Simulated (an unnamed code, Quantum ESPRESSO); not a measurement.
# Hf3TiO8 in the doped fluorite structure: Hubbard U from linear response

Aim: see how the computed U of Hf and Ti in Hf3TiO8 in the doped fluorite structure follows the conditions that the steps change.

Method: functionals named at each step; plane waves, U on orthogonalised atomic orbitals unless named otherwise, collinear spin, no spin–orbit coupling, in Quantum ESPRESSO 7.5.

### Step 1. The structure

It takes space group Pm-3m (No. 221, cubic). Conventional cell: a = 4.984 Å, b = 4.984 Å, c = 4.984 Å, α = 90.00°, β = 90.00°, γ = 90.00°. Nearest to Ti lie 8 O at 2.12 Å. Hf has 8 O at 2.17 Å nearest. Nearest to O lie 1 Ti at 2.12 Å and 3 Hf at 2.17 Å. doped fluorite prototype, lattice typed by the model. Farther neighbours and most contacts between anions are not listed.

This cell was built for the study (doped fluorite prototype, lattice typed by the model), not taken from an experiment.

The parent cell was relaxed beforehand in the unnamed code under PBEsol, from parallel moments.

### Step 2. Choosing the state

The response depends on the magnetic state, so a state is chosen first, with a typed U.

One start converged, under PBEsol with U = 2.7 eV on Hf d and U = 2.7 eV on Ti d, ortho-atomic projectors, Quantum ESPRESSO with GBRV potentials.

The input, pw.in:

```
&control
  calculation = 'scf'
  prefix = 'pw'
  outdir = './tmp/'
  pseudo_dir = './pseudo/'
  verbosity = 'low'
/
&system
  ibrav = 0
  nat = 12
  ntyp = 3
  ecutwfc = 45
  ecutrho = 360
  nbnd = 60
  occupations = 'smearing'
  smearing = 'fd'
  degauss = 0.00367493
  nspin = 2
  starting_magnetization(2) = 0.0833
/
&electrons
  conv_thr = 3.0e-08
  electron_maxstep = 120
  mixing_beta = 0.3
  mixing_mode = 'plain'
/
ATOMIC_SPECIES
  Hf 178.4900 Hf.upf
  Ti 47.8670 Ti.upf
  O 15.9990 O.upf
CELL_PARAMETERS angstrom
  4.98413398 0.00000000 0.00000000
  0.00000000 4.98413398 0.00000000
  0.00000000 0.00000000 4.98413398
ATOMIC_POSITIONS crystal
  Hf 0.00000000 0.50000000 0.50000000
  Hf 0.50000000 0.00000000 0.50000000
  Hf 0.50000000 0.50000000 0.00000000
  Ti 0.00000000 0.00000000 0.00000000
  O 0.24600985 0.24600985 0.24600985
  O 0.75399015 0.75399015 0.24600985
  O 0.75399015 0.24600985 0.75399015
  O 0.24600985 0.75399015 0.75399015
  O 0.24600985 0.24600985 0.75399015
  O 0.75399015 0.75399015 0.75399015
  O 0.24600985 0.75399015 0.24600985
  O 0.75399015 0.24600985 0.24600985
K_POINTS automatic
  4 4 4 0 0 0
HUBBARD {ortho-atomic}
U Hf-5d 2.7
U Ti-3d 2.7
```

Run with:

```console
OMP_NUM_THREADS=1 mpirun -n 16 pw.x -nk 16 -in pw.in > pw.out
```

The program printed:

```text
Program PWSCF v.7.5 starts
[...]
unit-cell volume          =     835.5371 (a.u.)^3
     number of atoms/cell      =           12
[...]
number of electrons       =        96.00
     number of Kohn-Sham states=           60
     kinetic-energy cutoff     =      45.0000  Ry
     charge density cutoff     =     360.0000  Ry
     scf convergence threshold =      3.0E-08
[...]
Exchange-correlation= SLA  PW   PSX  PSC
[...]
Hubbard projectors: ortho-atomic
     Hubbard parameters of DFT+U (Dudarev formulation) in eV:
[...]
atomic species   magnetization
[...]
48 Sym. Ops., with inversion, found
[...]
number of k points=    10  Fermi-Dirac smearing, width (Ry)=  0.0037
[...]
Number of occupied Hubbard levels =    7.0000
     Atomic wfc used for Hubbard projectors are orthogonalized
[...]
iteration #  1     ecut=    45.00 Ry     beta= 0.30
[...]
Number of occupied Hubbard levels =    4.4205
[...]
total energy              =    -853.70345589 Ry
     estimated scf accuracy    <       4.57451551 Ry
     total magnetization       =     0.00 Bohr mag/cell
     absolute magnetization    =     0.14 Bohr mag/cell
     iteration #  2     ecut=    45.00 Ry     beta= 0.30
[...]
total energy              =    -853.69005972 Ry
     estimated scf accuracy    <       0.91211248 Ry
[...]
------ SPIN DOWN ----------
[...]
k = 0.0000 0.0000-0.5000 (  4220 PWs)   bands (ev):
[...]
k = 0.0000 0.2500 0.2500 (  4246 PWs)   bands (ev):
[...]
k = 0.0000 0.2500-0.5000 (  4258 PWs)   bands (ev):
[...]
k = 0.0000-0.5000-0.5000 (  4260 PWs)   bands (ev):
[...]
k = 0.2500 0.2500 0.2500 (  4257 PWs)   bands (ev):
[...]
k = 0.2500 0.2500-0.5000 (  4266 PWs)   bands (ev):
[...]
k = 0.2500-0.5000-0.5000 (  4272 PWs)   bands (ev):
[...]
18.4910  18.4910  18.5885  20.0156
          k =-0.5000-0.5000-0.5000 (  4272 PWs)   bands (ev):
[...]
10.5158  10.5158  10.5158  10.6392  10.6392  10.6392  10.8366  10.8366
    14.9718  14.9718  15.8764  15.8764  15.8764  18.0756  18.0756  18.0756
    18.5063  18.5063  18.5063  20.8753
     the Fermi energy is    13.7568 ev
!    total energy              =    -853.78024019 Ry
     estimated scf accuracy    <       0.00000002 Ry
     smearing contrib. (-TS)   =      -0.00000000 Ry
     internal energy E=F+TS    =    -853.78024019 Ry
     The total energy is F=E-TS. E is the sum of the following terms:
     one-electron contribution =    -118.58414472 Ry
     hartree contribution      =     118.14665224 Ry
     xc contribution           =    -302.13495853 Ry
     ewald contribution        =    -551.77588896 Ry
     Hubbard energy            =       0.56809979 Ry
     total magnetization       =    -0.00 Bohr mag/cell
     absolute magnetization    =     0.00 Bohr mag/cell
     convergence has been achieved in  13 iterations
=------------------------------------------------------------------------------=
   JOB DONE.
=------------------------------------------------------------------------------=
```

Run time: 14 s. Hardware: 16 MPI ranks of AMD EPYC 9R45, shared host; peak memory 2.5 GiB; 3.5 min of CPU time.

No atom keeps a moment above 0.05 μB.

### Step 3. Reference state for the response (PBEsol, q = 0 alone, QE, GBRV)

The response needs a tightly converged ground state with the Hubbard machinery on and a vanishing or chosen U.

The potential files are GBRV's for PBEsol; pw.x takes the functional from them.

pw.in, as its differences from that of step 2:

```diff
@@ -14,2 +14,3 @@
   nbnd = 60
+  force_symmorphic = .true.
   occupations = 'smearing'
@@ -17,7 +18,5 @@
   degauss = 0.00367493
-  nspin = 2
-  starting_magnetization(2) = 0.0833
 /
 &electrons
-  conv_thr = 3.0e-08
+  conv_thr = 3.0e-11
   electron_maxstep = 120
@@ -50,3 +49,3 @@
 HUBBARD {ortho-atomic}
-U Hf-5d 2.7
-U Ti-3d 2.7
+U Hf-5d 1e-08
+U Ti-3d 1e-08
```

The program printed:

```text
[banner, memory and clock lines left out]
Program PWSCF v.7.5 starts
[...]
unit-cell volume          =     835.5371 (a.u.)^3
     number of atoms/cell      =           12
[...]
number of electrons       =        96.00
     number of Kohn-Sham states=           60
     kinetic-energy cutoff     =      45.0000  Ry
     charge density cutoff     =     360.0000  Ry
     scf convergence threshold =      3.0E-11
[...]
Exchange-correlation= SLA  PW   PSX  PSC
[...]
Hubbard projectors: ortho-atomic
     Hubbard parameters of DFT+U (Dudarev formulation) in eV:
[...]
48 Sym. Ops., with inversion, found
[...]
number of k points=    10  Fermi-Dirac smearing, width (Ry)=  0.0037
[...]
Number of occupied Hubbard levels =    7.0000
     Atomic wfc used for Hubbard projectors are orthogonalized
[...]
iteration #  1     ecut=    45.00 Ry     beta= 0.30
[...]
Number of occupied Hubbard levels =    4.8255
[...]
total energy              =    -854.26191994 Ry
     estimated scf accuracy    <       4.22375230 Ry
     iteration #  2     ecut=    45.00 Ry     beta= 0.30
[...]
total energy              =    -854.33584815 Ry
     estimated scf accuracy    <       0.81310206 Ry
     iteration #  3     ecut=    45.00 Ry     beta= 0.30
[...]
total energy              =    -854.32985090 Ry
     estimated scf accuracy    <       0.18887556 Ry
[...]
-17.4579 -17.4579 -17.1300 -17.1300 -17.1300 -17.0523 -17.0523 -17.0523
    -6.4934  -4.5704  -4.5704  -4.5704  -4.2322  -4.2322  -4.2322  -3.1440
[...]
17.3642  17.3642  18.1497  18.6260
          k = 0.0000 0.0000 0.2500 (  4252 PWs)   bands (ev):
[...]
17.3597  17.4166  18.0027  19.4047
          k = 0.0000 0.0000-0.5000 (  4220 PWs)   bands (ev):
[...]
17.2118  17.2968  17.7865  19.8562
          k = 0.0000 0.2500 0.2500 (  4246 PWs)   bands (ev):
[...]
k = 0.0000 0.2500-0.5000 (  4258 PWs)   bands (ev):
[...]
k = 0.0000-0.5000-0.5000 (  4260 PWs)   bands (ev):
[...]
k = 0.2500 0.2500 0.2500 (  4257 PWs)   bands (ev):
[...]
k = 0.2500 0.2500-0.5000 (  4266 PWs)   bands (ev):
[...]
k = 0.2500-0.5000-0.5000 (  4272 PWs)   bands (ev):
[...]
17.7247  17.7247  17.8905  19.6551
          k =-0.5000-0.5000-0.5000 (  4272 PWs)   bands (ev):
[...]
10.3424  10.3424  10.3424  10.4545  10.4545  10.4545  10.6545  10.6545
    14.2376  14.2376  15.4564  15.4564  15.4564  17.1910  17.1910  17.1910
    17.7864  17.7864  17.7864  19.8998
     the Fermi energy is    13.2766 ev
!    total energy              =    -854.36328686 Ry
     estimated scf accuracy    <          2.0E-11 Ry
     smearing contrib. (-TS)   =      -0.00000000 Ry
     internal energy E=F+TS    =    -854.36328686 Ry
     The total energy is F=E-TS. E is the sum of the following terms:
     one-electron contribution =    -118.61452355 Ry
     hartree contribution      =     118.11098788 Ry
     xc contribution           =    -302.08386222 Ry
     ewald contribution        =    -551.77588896 Ry
     Hubbard energy            =       0.00000000 Ry
     convergence has been achieved in  16 iterations
```

Wall time 9.3 s (16 MPI ranks); peak memory 2.2 GiB.

This step gave:

```yaml
final_state: non-magnetic
```

### Step 4. Reference state for the response, fixed occupations (PBEsol, q = 0 alone, QE, GBRV)

hp.x divides by the density of states at the Fermi energy when occupations are smeared, so a state with whole occupations is run again with fixed ones.

pw.in, as its differences from that of step 3:

```diff
@@ -15,5 +15,3 @@
   force_symmorphic = .true.
-  occupations = 'smearing'
-  smearing = 'fd'
-  degauss = 0.00367493
+  occupations = 'fixed'
 /
@@ -24,2 +22,4 @@
   mixing_mode = 'plain'
+  startingpot = 'file'
+  startingwfc = 'file'
 /
```

The program printed:

```text
[banner, memory and clock lines left out]
Program PWSCF v.7.5 starts
[...]
unit-cell volume          =     835.5371 (a.u.)^3
     number of atoms/cell      =           12
[...]
number of electrons       =        96.00
     number of Kohn-Sham states=           60
     kinetic-energy cutoff     =      45.0000  Ry
     charge density cutoff     =     360.0000  Ry
     scf convergence threshold =      3.0E-11
[...]
Exchange-correlation= SLA  PW   PSX  PSC
[...]
Hubbard projectors: ortho-atomic
     Hubbard parameters of DFT+U (Dudarev formulation) in eV:
[...]
48 Sym. Ops., with inversion, found
[...]
number of k points=    10
[...]
Number of occupied Hubbard levels =    7.6663
     Atomic wfc used for Hubbard projectors are orthogonalized
[...]
iteration #  1     ecut=    45.00 Ry     beta= 0.30
[...]
Number of occupied Hubbard levels =    7.6663
[...]
total energy              =    -854.36328686 Ry
     estimated scf accuracy    <          7.4E-11 Ry
     iteration #  2     ecut=    45.00 Ry     beta= 0.30
[...]
End of self-consistent calculation
     =================== HUBBARD OCCUPATIONS ===================
     ------------------------ ATOM    1 ------------------------
     Tr[ns(  1)] =   1.92117
     eigenvalues:
       0.115  0.118  0.241  0.241  0.246
     eigenvectors (columns):
      -0.500  0.866 -0.000  0.000 -0.000
      -0.000  0.000  0.270 -0.963  0.000
[...]
k = 0.0000 0.0000 0.0000 (  4337 PWs)   bands (ev):
   -48.4539 -48.4351 -48.4351 -44.9740 -21.2618 -21.2618 -21.2618 -17.4579
   -17.4579 -17.4579 -17.1300 -17.1300 -17.1300 -17.0523 -17.0523 -17.0523
    -6.4934  -4.5704  -4.5704  -4.5704  -4.2322  -4.2322  -4.2322  -3.1440
[...]
17.3642  17.3642  18.1497  18.6260
          k = 0.0000 0.0000 0.2500 (  4252 PWs)   bands (ev):
[...]
17.3597  17.4166  18.0027  19.4047
          k = 0.0000 0.0000-0.5000 (  4220 PWs)   bands (ev):
[...]
17.2118  17.2968  17.7865  19.8562
          k = 0.0000 0.2500 0.2500 (  4246 PWs)   bands (ev):
[...]
k = 0.0000 0.2500-0.5000 (  4258 PWs)   bands (ev):
[...]
k = 0.0000-0.5000-0.5000 (  4260 PWs)   bands (ev):
[...]
k = 0.2500 0.2500 0.2500 (  4257 PWs)   bands (ev):
[...]
k = 0.2500 0.2500-0.5000 (  4266 PWs)   bands (ev):
[...]
k = 0.2500-0.5000-0.5000 (  4272 PWs)   bands (ev):
[...]
17.7247  17.7247  17.8906  19.6552
          k =-0.5000-0.5000-0.5000 (  4272 PWs)   bands (ev):
[...]
10.3424  10.3424  10.3424  10.4545  10.4545  10.4545  10.6545  10.6545
    14.2376  14.2376  15.4564  15.4564  15.4564  17.1910  17.1910  17.1910
    17.7864  17.7864  17.7864  19.8998
     highest occupied, lowest unoccupied level (ev):    12.4872   14.0789
!    total energy              =    -854.36328686 Ry
     estimated scf accuracy    <          3.4E-12 Ry
     The total energy is the sum of the following terms:
     one-electron contribution =    -118.61454836 Ry
     hartree contribution      =     118.11101959 Ry
     xc contribution           =    -302.08386913 Ry
     ewald contribution        =    -551.77588896 Ry
     Hubbard energy            =       0.00000000 Ry
     convergence has been achieved in   2 iterations
```

The job ended after 3.2 s (16 MPI ranks; peak memory 2 GiB).

Read from the output:

```
final state : non-magnetic
```

### Step 5. PBEsol, q = 0 alone, QE, GBRV

The cheapest recipe shifts the site in the one cell. hp.x does this by perturbation theory on a saved ground state with a vanishing U.

The input, hp.in:

```
&inputhp
  prefix = 'pw'
  outdir = './tmp/'
  nq1 = 1, nq2 = 1, nq3 = 1
  conv_thr_chi = 1.0e-06
  iverbosity = 2
/
```

Run with:

```console
OMP_NUM_THREADS=1 mpirun -n 16 hp.x -nk 16 -in hp.in > hp.out
```

The program printed:

```text
[banner, memory and clock lines left out]
Program HP v.7.5 starts
[...]
Calculation of Hubbard parameters using the HP code based on DFPT
[...]
Exchange-correlation= PBESOL
[...]
unit-cell volume          =      835.5371 (a.u.)^3
     number of atoms/cell      =            12
[...]
Input Hubbard parameters (in eV):
[...]
The grid of q-points ( 1, 1, 1)  (  1 q-points ) :
[...]
Calculation for q #   1 = (   0.0000000   0.0000000   0.0000000 )
[...]
unit-cell volume          =     835.5371 (a.u.)^3
     number of atoms/cell      =           12
[...]
number of electrons       =        96.00
     number of Kohn-Sham states=           60
     kinetic-energy cutoff     =      45.0000  Ry
     charge density cutoff     =     360.0000  Ry
     Exchange-correlation= PBESOL
[...]
Hubbard projectors: ortho-atomic
     Hubbard parameters of DFT+U (Dudarev formulation) in eV:
[...]
16 Sym. Ops., with inversion, found
[...]
number of k points=    18
[...]
Number of occupied Hubbard levels =    7.6663
     Atomic wfc used for Hubbard projectors are orthogonalized
[...]
G cutoff =  808.9467  (  96177 G-vectors)     FFT grid: ( 60, 60, 60)
     G cutoff =  404.4734  (  34049 G-vectors)  smooth grid: ( 45, 45, 45)
[...]
Atomic wfc used for the projector on the Hubbard manifold are orthogonalized
[...]
atom #  4   q point #   1   iter #   1
      chi:   1   0.0077951285
      chi:   2   0.0077951285
      chi:   3   0.0077951285
      chi:   4  -0.4372990645
[...]
atom #  4   q point #   1   iter #   2
      chi:   1  -0.0026747079   residue:    0.0104698364
      chi:   2  -0.0026747079   residue:    0.0104698364
      chi:   3  -0.0026747079   residue:    0.0104698364
      chi:   4   0.1161721914   residue:    0.5534712559
[...]
atom #  4   q point #   1   iter #   3
      chi:   1   0.0009551222   residue:    0.0036298302
      chi:   2   0.0009551222   residue:    0.0036298302
[...]
atom #  4   q point #   1   iter #   4
[...]
atom #  4   q point #   1   iter #   5
[...]
atom #  4   q point #   1   iter #   6
[...]
atom #  4   q point #   1   iter #   7
[...]
atom #  4   q point #   1   iter #   8
[...]
atom #  4   q point #   1   iter #   9
[...]
chi:   2   0.0007415679   residue:    0.0000006113
      chi:   3   0.0007415679   residue:    0.0000006113
      chi:   4  -0.1217184395   residue:    0.0000009111
[...]
CONVERGENCE HAS BEEN REACHED
[...]
q #   1 =  0.000000000   0.000000000   0.000000000
     Post-processing calculation of Hubbard parameters ...
[...]
```

The job ended after 84 s (16 MPI ranks; peak memory 3.4 GiB; 22 min of CPU time).

Bare and screened response, and U:

| site | electrons | χ₀ (1/eV) | χ (1/eV) | U (eV) |
| --- | --- | --- | --- | --- |
| Hf (site 1 of hp.x) | 1.921 | -0.2518 | -0.1455 | 2.90 |
| Hf (site 2 of hp.x) | 1.921 | -0.2518 | -0.1455 | 2.90 |
| Hf (site 3 of hp.x) | 1.921 | -0.2518 | -0.1455 | 2.90 |
| Ti (site 4 of hp.x) | 1.903 | -0.4373 | -0.1217 | 5.93 |

For Hf the on-site elements alone give 1/χ₀ − 1/χ = 2.90 eV, and the program reports 2.90 eV from the full matrices.

U on Hf is 2.90 eV. All images of the site are shifted together here, so the value is not converged.

Spin is switched off in this run, so a non-magnetic state is imposed, not found.

### Step 6. SCF at the computed U (PBEsol+U (2.9/5.93 eV, computed), QE, GBRV)

A last run at the computed value shows what it does to the state.

pw.in, as its differences from that of step 4:

```diff
@@ -14,7 +14,8 @@
   nbnd = 60
-  force_symmorphic = .true.
-  occupations = 'fixed'
+  occupations = 'smearing'
+  smearing = 'fd'
+  degauss = 0.00367493
 /
 &electrons
-  conv_thr = 3.0e-11
+  conv_thr = 3.0e-08
   electron_maxstep = 120
@@ -22,4 +23,2 @@
   mixing_mode = 'plain'
-  startingpot = 'file'
-  startingwfc = 'file'
 /
@@ -49,3 +48,3 @@
 HUBBARD {ortho-atomic}
-U Hf-5d 1e-08
-U Ti-3d 1e-08
+U Hf-5d 2.9
+U Ti-3d 5.93
```

Run with:

```console
OMP_NUM_THREADS=1 mpirun -n 16 pw.x -nk 16 -in pw.in > pw.out
```

The program printed:

```text
[banner, memory and clock lines left out]
Program PWSCF v.7.5 starts
[...]
unit-cell volume          =     835.5371 (a.u.)^3
     number of atoms/cell      =           12
[...]
number of electrons       =        96.00
     number of Kohn-Sham states=           60
     kinetic-energy cutoff     =      45.0000  Ry
     charge density cutoff     =     360.0000  Ry
     scf convergence threshold =      3.0E-08
[...]
estimated scf accuracy    <          3.4E-09 Ry
     smearing contrib. (-TS)   =      -0.00000000 Ry
     internal energy E=F+TS    =    -853.58592940 Ry
     The total energy is F=E-TS. E is the sum of the following terms:
     one-electron contribution =    -118.38828883 Ry
     hartree contribution      =     117.95958041 Ry
     xc contribution           =    -302.12853960 Ry
     ewald contribution        =    -551.77588896 Ry
     Hubbard energy            =       0.74720758 Ry
     convergence has been achieved in  14 iterations
[key lines of the parts left out:]
!    total energy              =    -853.58592940 Ry
the Fermi energy is    14.2677 ev
```

Wall time 8.5 s (16 MPI ranks); peak memory 2.2 GiB; 2.2 min of CPU time.

Read from the output:

* final state: non-magnetic

### Step 7. Reference state for the response (PBEsol, q-mesh 2×2×2, with V, QE, GBRV)

The response needs a tightly converged ground state with the Hubbard machinery on and a vanishing or chosen U.

pw.in, as its differences from that of step 6:

```diff
@@ -14,2 +14,3 @@
   nbnd = 60
+  force_symmorphic = .true.
   occupations = 'smearing'
@@ -19,3 +20,3 @@
 &electrons
-  conv_thr = 3.0e-08
+  conv_thr = 3.0e-11
   electron_maxstep = 120
@@ -48,3 +49,13 @@
 HUBBARD {ortho-atomic}
-U Hf-5d 2.9
-U Ti-3d 5.93
+V Hf-5d Hf-5d 1 1 1e-08
+V Hf-5d Hf-5d 2 2 1e-08
+V Hf-5d Hf-5d 3 3 1e-08
+V Ti-3d Ti-3d 4 4 1e-08
+V O-2p O-2p 5 5 1e-08
+V O-2p O-2p 6 6 1e-08
+V O-2p O-2p 7 7 1e-08
+V O-2p O-2p 8 8 1e-08
+V O-2p O-2p 9 9 1e-08
+V O-2p O-2p 10 10 1e-08
+V O-2p O-2p 11 11 1e-08
+V O-2p O-2p 12 12 1e-08
```

The program printed:

```text
[banner, memory and clock lines left out]
Program PWSCF v.7.5 starts
[...]
unit-cell volume          =     835.5371 (a.u.)^3
     number of atoms/cell      =           12
[...]
number of electrons       =        96.00
     number of Kohn-Sham states=           60
     kinetic-energy cutoff     =      45.0000  Ry
     charge density cutoff     =     360.0000  Ry
     scf convergence threshold =      3.0E-11
[...]
estimated scf accuracy    <          2.0E-11 Ry
     smearing contrib. (-TS)   =      -0.00000000 Ry
     internal energy E=F+TS    =    -854.36328686 Ry
     The total energy is F=E-TS. E is the sum of the following terms:
     one-electron contribution =    -118.61452357 Ry
     hartree contribution      =     118.11098790 Ry
     xc contribution           =    -302.08386223 Ry
     ewald contribution        =    -551.77588896 Ry
     Hubbard energy            =       0.00000001 Ry
     convergence has been achieved in  16 iterations
[key lines of the parts left out:]
!    total energy              =    -854.36328686 Ry
the Fermi energy is    13.2766 ev
```

Wall time 10 s (16 MPI ranks); peak memory 2.2 GiB; 2.6 min of CPU time.

Read from the output:

* final state: non-magnetic

(Part 1 of 3 ends here.)

[Logs and program files are shortened in this print: banners, set-up blocks, solver, clock and traceback lines can be left out without a mark of their own.]

[Logs are printed without paths, hosts, clocks, repeated set-up lines and the standing remarks that a program may print on its own settings, such as how far it seeks lower states.]

[Hosts, paths, dates, database ids (printed as entryN), source tags and the programs' standing remarks are cut or masked in the printed files.]

[Where a cell is said to come from a database of computed structures, the database is the Materials Project.]
